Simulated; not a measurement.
**How fast states decay through MoSeO**

Wanted: the relaxed cell of MoSeO, its band edges and its decay constants. It is built by putting O for part of the Se in the MoSe2 structure of space group R3m, with the volume rescaled by atomic radii. The parent structure comes from the Materials Project.

Program: an electronic-structure code. Level of theory: r2SCAN DFT, plane waves, PAW files, in the first sound run; inputs show where later runs differ. Results are calculated unless marked as measured.

The structure was built from a prototype and need not be the compound's stable phase.

### Step 1. The starting structure

It takes space group R3m (No. 160, trigonal). Conventional cell: a = 3.080 Å, b = 3.080 Å, c = 19.088 Å, α = 90.00°, β = 90.00°, γ = 120.00°. Nearest to Mo lie 3 Se at 2.35 Å and 3 O at 2.35 Å. Nearest to O lie 3 Mo at 2.35 Å. Nearest to Se lie 3 Mo at 2.35 Å. It derives from MoSe2. O for part of the Se in the MoSe2 structure of space group R3m. Farther neighbours and most contacts between anions are not listed.

### Step 2. Cell and atoms at rest

The substituted atoms don't fit the parent's cell, so cell and atoms relax together. A small smearing keeps the run stable in case the gap closes on the way.

input.yaml

```yaml
crystal:
  lattice:
    - [1.5397718441, 0.8889876887, 6.3626929597]
    - [-1.5397718441, 0.8889876887, 6.3626929597]
    - [0.0, -1.7779753774, 6.3626929597]
  atoms:
    - { symbol: Mo, position: [0.66675996, 0.66675996, 0.66675996] }
    - { symbol: O, position: [0.41384459, 0.41384459, 0.41384459] }
    - { symbol: Se, position: [0.25306245, 0.25306245, 0.25306245] }
kpoints:
  mp_grid: { grid: [8, 8, 8] }
scf:
  occupations: { method: gaussian, width: 0.03 }
hamiltonian:
  xc: r2scan
output:
  forces: true
  stress: true
relax:
  f_tol: 0.02
  max_steps: 60
  cell: {}
```

Command:

```console
$ dft run input.yaml --threads 2 --pin off --max-ram 4096MiB --backend cpu --events-out ev --progress --plain --runs-dir out
```

Numbers of over 12 decimals in the logs are rounded to 6 here.

What it wrote:

```text
basis.fft_grid_basis auto: the FFT boxes are laid along the combinations [[1, 0, -1], [0, 1, -1], [0, 0, 1]] of the cell's own vectors, 3.080, 3.080 and 6.606 Å long. The dense box has 24×24×50 points. Along the cell's own vectors, as sized, it would have 50×50×50, 4.34 times as many. Of the 6 symmetry operations that the crystal satisfies within crystal.symmetry.tolerance (time reversal apart; of a slab, those that  [...]
Engine: dft, aarch64-unknown-linux-gnu
Pseudopotentials: kind: paw
Pseudopotential: Mo, paw, valence charge 14, recommended cutoff 500 eV (meta_gga), Mo.paw
Pseudopotential: O, paw, valence charge 6, recommended cutoff 500 eV (meta_gga), O.paw
Pseudopotential: Se, paw, valence charge 16, recommended cutoff 500 eV (meta_gga), Se.paw
Functional definition: r2SCAN
  parameter k0 = 0.174
  parameter k1 = 0.065
  parameter a1 = 4.9479
  exchange = r2scan_x(k0 = k0, k1 = k1, a1 = a1)
  correlation = r2scan_c
Crystal: 3 atoms, lattice volume = 52.257 Å³
Basis set: ecut = 500 eV, 1343 PW (Γ), FFT grids on a1−a3, a2−a3, a3, exchange–correlation on 96×96×200 points (64 copies of the dense FFT grid, shifted against one another)
Bands: 22, of which v1, the nominal top of the filled ones, is band 18 counted from 1 (17 counted from 0)
Symmetry: 6 space group operations
Space group: R3m (ITA 160), of the structure as read, at distance tolerance 3.7e-5 Å
k-points: 65 of 512 (time reversal used)
Non-local potential: Mo, projectors of the file, l = 0: 3, l = 1: 2, l = 2: 2, l = 3: 1
Non-local potential: O, projectors of the file, l = 0: 2, l = 1: 2, l = 2: 1
Non-local potential: Se, projectors of the file, l = 0: 2, l = 1: 2, l = 2: 3, l = 3: 1
PAW form: soft (Blöchl's): semilocal exchange-correlation on the pseudo side does not see the compensation charge
PAW frozen core: Mo, regenerated for the run's functional (the file was generated under x = pbe(κ = 0.804, μ = 0.219515), c = pbe(β = 0.066725))
PAW frozen core: O, regenerated for the run's functional (the file was generated under x = pbe(κ = 0.804, μ = 0.219515), c = pbe(β = 0.066725))
PAW frozen core: Se, regenerated for the run's functional (the file was generated under x = pbe(κ = 0.804, μ = 0.219515), c = pbe(β = 0.066725))
PAW one-centre angular grid: Mo, 590 points (default); XC on 160 Gauss nodes
PAW one-centre angular grid: O, 302 points (default); XC on 160 Gauss nodes
PAW one-centre angular grid: Se, 590 points (default); XC on 160 Gauss nodes
Initial density: superposition of atomic densities (neutral atoms: chi_scale 0, normalization atom), corrected by the library's trained network
Initial wavefunctions: pseudopotential atomic-orbital guess
Functional: x = r2scan, c = r2scan; τ floored in thin density (d = 2e-4 eV/Å³)
SCF iter   1: F=—  HF=-11013.600263 eV  |F-HF|=—  |Δ(HF+E_count)|=         —  Δρ=1.86e-2  dr2=3.53e-1  dr2_τ=8.10e-2  ethr=1.77e-3  ⟨swp⟩=6.5  Hψ=6742  notcnv=0
preconditioner: auto → none  [insulator: Δε(μ)=1.104 eV  Ē_g=9.075 eV  σ=0.030 eV  W_gap=1.00  n_scr=16 (ndim 8)  ℏωp=21.8 eV  f_vac=0.165  D(μ)=0.00/eV (n_scr^D=0)  ε∞_Penn≈6.8]
SCF iter   2: F=—  HF=-11013.952510 eV  |F-HF|=—  |Δ(HF+E_count)|=   3.52e-1  Δρ=5.69e-2  dr2=3.29e0  dr2_τ=2.21e-1  ethr=9.81e-4  ⟨swp⟩=3.2  Hψ=3068  notcnv=0  recentre
SCF iter   3: F=—  HF=-11013.620283 eV  |F-HF|=—  |Δ(HF+E_count)|=   3.32e-1  Δρ=9.64e-3  dr2=6.48e-2  dr2_τ=1.50e-3  ethr=9.81e-4  ⟨swp⟩=2.9  Hψ=2469  notcnv=0
SCF iter   4: F=—  HF=-11013.618175 eV  |F-HF|=—  |Δ(HF+E_count)|=   2.11e-3  Δρ=4.55e-3  dr2=4.47e-3  dr2_τ=3.79e-4  ethr=1.80e-4  ⟨swp⟩=2.0  Hψ=2108  notcnv=0
SCF iter   5: F=—  HF=-11013.621688 eV  |F-HF|=—  |Δ(HF+E_count)|=   3.51e-3  Δρ=1.57e-3  dr2=2.35e-3  dr2_τ=1.26e-4  ethr=1.24e-5  ⟨swp⟩=2.0  Hψ=2470  notcnv=0
SCF iter   6: F=—  HF=-11013.621479 eV  |F-HF|=—  |Δ(HF+E_count)|=   2.09e-4  Δρ=7.29e-4  dr2=4.54e-4  dr2_τ=3.95e-5  ethr=6.53e-6  ⟨swp⟩=2.3  Hψ=1767  notcnv=0
SCF iter   7: F=—  HF=-11013.621466 eV  |F-HF|=—  |Δ(HF+E_count)|=   1.35e-5  Δρ=3.65e-4  dr2=1.26e-4  dr2_τ=1.52e-6  ethr=1.26e-6  ⟨swp⟩=1.1  Hψ=1438  notcnv=0
SCF iter   8: F=—  HF=-11013.621458 eV  |F-HF|=—  |Δ(HF+E_count)|=   7.83e-6  Δρ=1.26e-4  dr2=1.39e-5  dr2_τ=3.23e-7  ethr=3.51e-7  ⟨swp⟩=1.2  Hψ=1441  notcnv=0
SCF iter   9: F=—  HF=-11013.621457 eV  |F-HF|=—  |Δ(HF+E_count)|=   5.10e-7  Δρ=1.85e-5  dr2=4.18e-7  dr2_τ=6.21e-9  ethr=3.85e-8  ⟨swp⟩=2.0  Hψ=1676  notcnv=0
SCF iter  10: F=-11013.621457 eV  HF=-11013.621457 eV  |F-HF|=1.84e-10  |Δ(HF+E_count)|=   1.06e-8  Δρ=4.37e-6  dr2=7.25e-9  dr2_τ=7.49e-10  ethr=2.78e-10  ⟨swp⟩=5.0  Hψ=5287  notcnv=0
SCF 1 converged in 10 iterations: F = -11013.621457 eV  dr2 = 7.25e-9
  greatest PAW one-centre occupation: 1.000 electrons in one spin orbital (limit 2), on the Se atom at site 2 (counted from 0), in its partial waves of l = 2
relax step   1: F+E_penalty+E_count = -11013.62145718 eV  Δ(F+E_penalty+E_count) = +0.000e0 eV  max|allowed force component| = 9.654e0 eV/Å  Δτ_max = 0.0000 Å  P = +0.243 GPa  Ω = 52.257 Å³  (10 SCF iters, dr2 threshold 1.00e-7 eV, accepted)
Crystal: 3 atoms, lattice volume = 51.589 Å³
Basis set: ecut = 500 eV, 1325 PW (Γ), FFT grids on a1−a3, a2−a3, a3, exchange–correlation on 96×96×200 points (64 copies of the dense FFT grid, shifted against one another)
Initial density: handed on by an earlier stage of this run
Initial wavefunctions: those handed on with the density
iter 1 solved again at ethr=1.56e-3 eV; its pass at ethr=3.10e-3 eV (dr2=5.60e-1 eV) is discarded
SCF iter   1: F=—  HF=-11014.737856 eV  |F-HF|=—  |Δ(HF+E_count)|=         —  Δρ=3.73e-2  dr2=5.55e-1  dr2_τ=4.29e0  ethr=1.56e-3  ⟨swp⟩=1.0  Hψ=8127  notcnv=0
automatic band count: iteration 1 solves 21 bands in place of 22: the levels show a gap, and the empty bands left out lie too high to hold charge; the band table lists the bands solved (type scf.n_extra_bands for more)
preconditioner: auto → none  [insulator: Δε(μ)=1.270 eV  Ē_g=9.099 eV  σ=0.030 eV  W_gap=1.00  n_scr=16 (ndim 8)  ℏωp=21.9 eV  f_vac=0.161  D(μ)=0.00/eV (n_scr^D=0)  ε∞_Penn≈6.8]
SCF iter   2: F=—  HF=-11015.481168 eV  |F-HF|=—  |Δ(HF+E_count)|=   7.43e-1  Δρ=4.29e-2  dr2=1.40e0  dr2_τ=1.37e-1  ethr=1.54e-3  ⟨swp⟩=3.3  Hψ=2844  notcnv=0  recentre
SCF iter   3: F=—  HF=-11015.281394 eV  |F-HF|=—  |Δ(HF+E_count)|=   2.00e-1  Δρ=1.58e-2  dr2=9.05e-2  dr2_τ=6.55e-3  ethr=1.54e-3  ⟨swp⟩=2.6  Hψ=2700  notcnv=0
SCF iter   4: F=—  HF=-11015.280678 eV  |F-HF|=—  |Δ(HF+E_count)|=   7.16e-4  Δρ=4.82e-3  dr2=3.19e-3  dr2_τ=1.73e-3  ethr=2.51e-4  ⟨swp⟩=2.0  Hψ=2104  notcnv=0
[...]
SCF iter   3: F=—  HF=-11015.326581 eV  |F-HF|=—  |Δ(HF+E_count)|=   6.13e-4  Δρ=3.42e-3  dr2=1.15e-2  dr2_τ=6.50e-4  ethr=4.78e-5  ⟨swp⟩=2.2  Hψ=2020  notcnv=0
SCF iter   4: F=—  HF=-11015.325503 eV  |F-HF|=—  |Δ(HF+E_count)|=   1.08e-3  Δρ=1.85e-3  dr2=1.67e-3  dr2_τ=1.01e-4  ethr=3.19e-5  ⟨swp⟩=1.2  Hψ=1850  notcnv=0
SCF iter   5: F=—  HF=-11015.325522 eV  |F-HF|=—  |Δ(HF+E_count)|=   1.97e-5  Δρ=9.24e-4  dr2=5.49e-4  dr2_τ=6.14e-5  ethr=4.63e-6  ⟨swp⟩=2.0  Hψ=1928  notcnv=0
SCF iter   6: F=—  HF=-11015.325497 eV  |F-HF|=—  |Δ(HF+E_count)|=   2.53e-5  Δρ=2.73e-4  dr2=1.62e-5  dr2_τ=2.98e-6  ethr=1.53e-6  ⟨swp⟩=2.0  Hψ=1708  notcnv=0
SCF iter   7: F=—  HF=-11015.325505 eV  |F-HF|=—  |Δ(HF+E_count)|=   7.68e-6  Δρ=6.47e-5  dr2=8.01e-7  dr2_τ=1.32e-7  ethr=4.49e-8  ⟨swp⟩=2.0  Hψ=2127  notcnv=0
SCF iter   8: F=-11015.325506 eV  HF=-11015.325506 eV  |F-HF|=3.19e-8  |Δ(HF+E_count)|=   8.55e-7  Δρ=1.56e-5  dr2=4.36e-8  dr2_τ=6.02e-9  ethr=8.33e-10  ⟨swp⟩=5.0  Hψ=5591  notcnv=0
SCF 3 converged in 8 iterations: F = -11015.325506 eV  dr2 = 4.36e-8
relax step   3: F+E_penalty+E_count = -11015.32550564 eV  Δ(F+E_penalty+E_count) = -4.110e-2 eV  max|allowed force component| = 7.487e-1 eV/Å  Δτ_max = 0.0411 Å  P = +1.411 GPa  Ω = 49.893 Å³  energy of the carried Pulay correction = +6.772e-4 eV  (8 SCF iters, dr2 threshold 3.00e-7 eV, accepted)
[...]
relax step   4: F+E_penalty+E_count = -11015.34884219 eV  Δ(F+E_penalty+E_count) = -2.334e-2 eV  max|allowed force component| = 9.281e-2 eV/Å  Δτ_max = 0.0371 Å  P = -0.396 GPa  Ω = 49.420 Å³  energy of the carried Pulay correction = +8.163e-4 eV  (8 SCF iters, dr2 threshold 3.00e-7 eV, accepted)
[...]
relax step   5: F+E_penalty+E_count = -11015.35660404 eV  Δ(F+E_penalty+E_count) = -7.762e-3 eV  max|allowed force component| = 3.177e-1 eV/Å  Δτ_max = 0.0487 Å  P = +0.259 GPa  Ω = 47.795 Å³  energy of the carried Pulay correction = +1.305e-3 eV  (8 SCF iters, dr2 threshold 3.00e-7 eV, accepted)
[...]
relax step   6: F+E_penalty+E_count = -11015.35919637 eV  Δ(F+E_penalty+E_count) = -2.592e-3 eV  max|allowed force component| = 2.190e-1 eV/Å  Δτ_max = 0.0393 Å  P = +0.787 GPa  Ω = 46.641 Å³  energy of the carried Pulay correction = +1.662e-3 eV  (8 SCF iters, dr2 threshold 3.00e-7 eV, accepted)
[...]
relax step   7: F+E_penalty+E_count = -11015.36041256 eV  Δ(F+E_penalty+E_count) = -1.216e-3 eV  max|allowed force component| = 2.722e-2 eV/Å  Δτ_max = 0.0070 Å  P = -0.048 GPa  Ω = 46.973 Å³  energy of the carried Pulay correction = +1.558e-3 eV  (7 SCF iters, dr2 threshold 3.00e-7 eV, accepted)
[...]
relax step   8: F+E_penalty+E_count = -11015.36042391 eV  Δ(F+E_penalty+E_count) = -1.135e-5 eV  max|allowed force component| = 3.204e-4 eV/Å  Δτ_max = 0.0011 Å  P = +0.001 GPa  Ω = 46.984 Å³  energy of the carried Pulay correction = +1.555e-3 eV  (5 SCF iters, dr2 threshold 4.63e-8 eV, accepted)
Basis set: ecut = 500 eV, 1215 PW (Γ), FFT grids on a1−a3, a2−a3, a3, exchange–correlation on 96×96×180 points (64 copies of the dense FFT grid, shifted against one another)
Initial wavefunctions: pseudopotential atomic-orbital guess (no wavefunctions were taken with the density)
iter 1 solved again at ethr=1.04e-7 eV; its pass at ethr=3.10e-3 eV (dr2=3.75e-5 eV) is discarded
SCF iter   1: F=—  HF=-11015.358527 eV  |F-HF|=—  |Δ(HF+E_count)|=         —  Δρ=3.08e-4  dr2=4.36e-6  dr2_τ=3.56e-5  ethr=1.04e-7  ⟨swp⟩=4.0  Hψ=10694  notcnv=0
preconditioner: auto → none  [insulator: Δε(μ)=0.886 eV  Ē_g=9.632 eV  σ=0.030 eV  W_gap=1.00  n_scr=16 (ndim 8)  ℏωp=23.0 eV  f_vac=0.095  D(μ)=0.00/eV (n_scr^D=0)  ε∞_Penn≈6.7]
SCF iter   2: F=—  HF=-11015.358538 eV  |F-HF|=—  |Δ(HF+E_count)|=   1.13e-5  Δρ=1.52e-4  dr2=1.10e-6  dr2_τ=1.59e-6  ethr=1.21e-8  ⟨swp⟩=2.0  Hψ=1983  notcnv=0
SCF iter   3: F=—  HF=-11015.358540 eV  |F-HF|=—  |Δ(HF+E_count)|=   2.57e-6  Δρ=5.41e-5  dr2=1.70e-6  dr2_τ=1.44e-7  ethr=3.05e-9  ⟨swp⟩=2.0  Hψ=2166  notcnv=0
SCF iter   4: F=—  HF=-11015.358540 eV  |F-HF|=—  |Δ(HF+E_count)|=   3.01e-7  Δρ=9.04e-6  dr2=1.59e-8  dr2_τ=6.70e-9  ethr=3.05e-9  ⟨swp⟩=2.0  Hψ=2015  notcnv=0
SCF iter   5: F=—  HF=-11015.358540 eV  |F-HF|=—  |Δ(HF+E_count)|=   1.67e-8  Δρ=5.51e-6  dr2=3.04e-8  dr2_τ=2.44e-9  ethr=4.41e-11  ⟨swp⟩=2.0  Hψ=2015  notcnv=0
SCF iter   6: F=—  HF=-11015.358540 eV  |F-HF|=—  |Δ(HF+E_count)|=   3.09e-9  Δρ=1.98e-6  dr2=7.88e-10  dr2_τ=2.51e-10  ethr=4.41e-11  ⟨swp⟩=2.0  Hψ=1793  notcnv=0
SCF iter   7: F=—  HF=-11015.358540 eV  |F-HF|=—  |Δ(HF+E_count)|=  4.62e-10  Δρ=4.08e-7  dr2=4.19e-11  dr2_τ=1.16e-11  ethr=2.19e-12  ⟨swp⟩=2.0  Hψ=2015  notcnv=0
SCF iter   8: F=-11015.358540 eV  HF=-11015.358540 eV  |F-HF|=1.82e-12  |Δ(HF+E_count)|=  2.36e-11  Δρ=1.55e-7  dr2=7.70e-12  dr2_τ=9.82e-13  ethr=1.00e-12  ⟨swp⟩=6.2  Hψ=6468  notcnv=0
SCF 9 converged in 8 iterations: F = -11015.358540 eV  dr2 = 7.70e-12
relax step   9: F+E_penalty+E_count = -11015.35854021 eV  Δ(F+E_penalty+E_count) = +1.884e-3 eV  max|allowed force component| = 2.584e-4 eV/Å  Δτ_max = 0.0000 Å  P = +0.017 GPa  Ω = 46.984 Å³  stress off target by 1.72e-2 GPa  SCF on the basis re-selected at this cell (its energy is not comparable with the rows above)  (8 SCF iters)
basis re-selected at this cell: Δ(F+E_penalty+E_count) = +1.884e-3 eV, ΔP = +0.016 GPa vs the last step (what re-selecting the basis moved, of the pressure what is left beyond the Pulay correction that the steps carried, after the strain that the cell walked since its last selection, with what the two solves' SCF thresholds leave and, on support functions, any second-order correction that the steps lacked; it is no measure of the basis error at this ecutwfc). The dense FFT grid was sized anew with the basis: this SCF ran on 24×24×45 points, the steps before it on 24×24×50, so part of this shift can come from that change (see relax.cell in the input reference). [rest of the remark cut]
SCF converged after 8 iterations
Free energy (F): -11015.358540 eV
Harris-Foulkes:  -11015.358540 eV  (|F-HF|=1.82e-12)
Internal energy: -11015.358540 eV  (E = F + TS)
E sigma→0 (E₀):  -11015.358540 eV
Fermi energy:    13.182949 eV
--- Per-component energies (eV) ---
  E_band       = -517.365556
  E_kinetic    = 734.741456
  E_local      = -4110.059515  (includes V_loc(G=0)·N_el)
  E_nonlocal   = -406.217310
  E_hartree    = 1838.237512
  E_xc         = -350.617640
  E_vxc        = -468.100650  (∫ρ·V_xc dr)
  E_paw        = -5301.151546  (= ΣΔE_a)
  E_vpaw       = 26.934721  (= ΣTr[D̂ρ^β])
  E_aug_tail   = 0.000768  (compensation charges beyond the density's cutoff)
  E_vtau       = 28.859925  (kinetic-family band-sum trace: ∫τ·v_τ [+ j·A + Jᵃ·Aᵃ] dr)
  E_ewald      = -3418.274351
  E_core_change = -2.017915  (= ΣΔE_core)
  E_smearing   = -0.000000  (= −TS)
  E_closure    = -0.000000  (closes the sum)
  Σ components = -11015.358540   (vs F -11015.358540, Δ=0.00e0)
--- Forces (eV/Å), atoms counted from 1 ---
  atom   1  Mo     0.00000000    -0.00000000     0.00014834
  atom   2  O      0.00000000    -0.00000000    -0.00026051
  atom   3  Se     0.00000000    -0.00000000     0.00010592
  max |Σ_I F_I| component: 6.25e-6 eV/Å
--- Stress (GPa, compression-positive) ---
        0.017237       0.000000      -0.000000
        0.000000       0.017237       0.000000
       -0.000000       0.000000       0.015548
  P = ⅓ Tr σ = 0.0167 GPa (0.167 kbar)
--- Relaxed structure (8 steps of the walk, 8 accepted, 1 SCFs on fresh bases) ---
  F+E_penalty+E_count = -11015.35854021 eV   max|allowed force component| = 2.584e-4 eV/Å   (the final SCF, on the basis selected at the relaxed cell)
  cell:  # Å, volume = 46.9835 Å³
    - [1.525853, 0.880952, 5.825454]
    - [-1.525853, 0.880952, 5.825454]
    - [2.260517787735528e-17, -1.761903, 5.825454]
  atoms:
    - { symbol: Mo, position: [0.678828, 0.678828, 0.678828] }
    - { symbol: O, position: [0.409924, 0.409924, 0.409924] }
    - { symbol: Se, position: [0.244914, 0.244914, 0.244914] }
```

Wall time 59 s (2 threads of Arm Neoverse V2, shared host); peak memory 0.54 GiB; 1.9 min of CPU time.

Step by step:

| step | energy less that of the first step (eV) | largest force component (eV/Å) | pressure (GPa) | volume (Å³) |
| --- | --- | --- | --- | --- |
| 1 | 0.0000 | 9.6538 | 0.24 | 52.26 |
| 2 | -1.6630 | 1.2211 | -5.57 | 51.59 |
| 3 | -1.7040 | 0.7487 | 1.41 | 49.89 |
| 4 | -1.7274 | 0.0928 | -0.40 | 49.42 |
| 5 | -1.7351 | 0.3177 | 0.26 | 47.79 |
| 6 | -1.7377 | 0.2190 | 0.79 | 46.64 |
| 7 | -1.7390 | 0.0272 | -0.05 | 46.97 |
| 8 | -1.7390 | 0.0003 | 0.00 | 46.98 |
| 9* | -1.7371 | 0.0003 | 0.02 | 46.98 |

Relaxation steps marked * repeat the geometry before them on a plane-wave basis chosen anew for their cell, so energy and pressure can jump there.

Forces are held to the 6 operations that the run works with; a distortion that breaks them can't arise in this run.

| conventional cell, symmetrised | before | after | change |
| --- | --- | --- | --- |
| a (Å) | 3.080 | 3.052 | -0.9 % |
| b (Å) | 3.080 | 3.052 | -0.9 % |
| c (Å) | 19.088 | 17.476 | -8.4 % |
| volume (Å³/atom) | 17.42 | 15.66 | -10.1 % |

The atoms that moved most (Å, as changes of fractional coordinates times the final cell):

```csv
atom,dx,dy,dz,length
Mo1,0.000,0.000,0.211,0.211
Se3,0.000,0.000,-0.142,0.142
O2,0.000,0.000,-0.069,0.069
```

The relaxed structure:

```cif
data_structure
_symmetry_space_group_name_H-M 'P 1'
_symmetry_Int_Tables_number 1
_cell_length_a 6.0861
_cell_length_b 6.0861
_cell_length_c 6.0861
_cell_angle_alpha 29.039
_cell_angle_beta 29.039
_cell_angle_gamma 29.039
_cell_volume 46.98
loop_
_atom_site_label
_atom_site_type_symbol
_atom_site_fract_x
_atom_site_fract_y
_atom_site_fract_z
_atom_site_occupancy
Mo1 Mo 0.67883 0.67883 0.67883 1
O2 O 0.40992 0.40992 0.40992 1
Se3 Se 0.24491 0.24491 0.24491 1
```

This step gave:

| Property | Result |
| --- | --- |
| free energy | -11015.3585 eV |
| Fermi energy | 13.18 eV |
| pressure | 0.01667 GPa |

The largest force component on a free atom ends at 2.6e-4 eV/Å.

### Step 3. The bulk crystal and its band edges

The energy window and the wavevectors of the next steps follow from the band edges, so these are searched first, off the mesh as well.

input.yaml

```yaml
crystal:
  lattice:
    - [1.5258528689, 0.8809515646, 5.8254536049]
    - [-1.5258528689, 0.8809515646, 5.8254536049]
    - [0.0, -1.7619031292, 5.8254536049]
  atoms:
    - { symbol: Mo, position: [0.6788281355, 0.6788281355, 0.6788281355] }
    - { symbol: O, position: [0.4099244929, 0.4099244929, 0.4099244929] }
    - { symbol: Se, position: [0.2449143716, 0.2449143716, 0.2449143716] }
kpoints:
  mp_grid: { grid: [8, 8, 8] }
  band_path: { path: [VBM, CBM], npoints: 30 }
scf:
  occupations: { method: fixed }
hamiltonian:
  xc: r2scan
output:
  eigenvalues: true
  write_potential: true
  write_density: true
  volumetric_format: npy
```

What it wrote:

```text
[...]
Crystal: 3 atoms, lattice volume = 46.984 Å³
Basis set: ecut = 500 eV, 1215 PW (Γ), FFT grids on a1−a2, a2, −a2+a3, exchange–correlation on 96×180×96 points (64 copies of the dense FFT grid, shifted against one another)
Bands: 22, of which v1, the nominal top of the filled ones, is band 18 counted from 1 (17 counted from 0)
Symmetry: 6 space group operations
[...]
k-points: 65 of 512 (time reversal used)
[...]
SCF iter   1: F=—  HF=-11015.320882 eV  |F-HF|=—  |Δ(HF+E_count)|=         —  Δρ=1.79e-2  dr2=2.29e-1  dr2_τ=9.82e-2  ethr=1.77e-3  ⟨swp⟩=5.0  Hψ=5606  notcnv=0  defer=122
[...]
SCF iter   8: F=-11015.358540 eV  HF=-11015.358540 eV  |F-HF|=6.21e-8  |Δ(HF+E_count)|=   5.11e-7  Δρ=1.66e-5  dr2=5.22e-8  dr2_τ=5.89e-9  ethr=2.78e-10  ⟨swp⟩=6.0  Hψ=5527  notcnv=0
SCF 1 converged in 8 iterations: F = -11015.358540 eV  dr2 = 5.22e-8
[...]
NSCF: frozen V_eff on 32 k-points
[...]
SCF converged after 8 iterations
Free energy (F): -11015.358540 eV
[...]
Internal energy: -11015.358540 eV  (E = F + TS)
E sigma→0 (E₀):  -11015.358540 eV
Fermi energy:    12.741026 eV
[...]
--- Band table (eV; the first three rows and the last of 65) ---
  k-point 0: bands = [... 14 lower, 9.6910, 10.7695, 10.7695, 12.2120, 14.7143, 14.7143, 15.7806, 15.7806]
  k-point 1: bands = [... 14 lower, 9.5545, 10.3195, 10.5922, 12.0586, 14.5441, 14.8095, 15.0525, 15.7651]
  k-point 2: bands = [... 14 lower, 8.3659, 9.9023, 10.4527, 11.3888, 13.9776, 14.6500, 15.3351, 16.0989]
  k-point 64: bands = [... 14 lower, 8.1148, 10.7749, 10.7749, 12.7410, 14.6943, 14.6943, 15.8058, 15.8058]
```

Wall time 19 s (2 threads); peak memory 0.47 GiB.

This step gave:

| Property | Result |
| --- | --- |
| Fermi energy | 12.74 eV |
| gap on the k-mesh | 0.8857 eV |
| gap on path | 0.7868 eV, by band count; negative where bands overlap |
| direct gap on path | 1.953 eV |
| edge places on path | 0, 1.485 1/A along the path |

The electronic bands at the labelled points (eV, zero at the Fermi level (highest filled level under fixed occupations); v1 is the highest filled band, c1 the lowest empty one):

```csv
point,v4,v3,v2,v1,c1,c2,c3,c4
VBM,-4.63,-1.97,-1.97,0.00,1.95,1.95,3.06,3.06
halfway,-4.45,-3.34,-2.74,-1.36,1.20,1.90,2.44,3.49
CBM,-5.22,-4.45,-3.38,-1.31,0.79,2.35,3.02,3.75
```

The searched edges give 0.787 eV, under the 0.886 eV of the mesh, which misses an edge.

[end of part 1 of 3]

[Logs are printed without paths, hosts, clocks, repeated set-up lines and the standing remarks that a program may print on its own settings, such as how far it seeks lower states.]

[Hosts, paths, dates, database ids (printed as entryN), source tags and the programs' standing remarks are cut or masked in the printed files.]
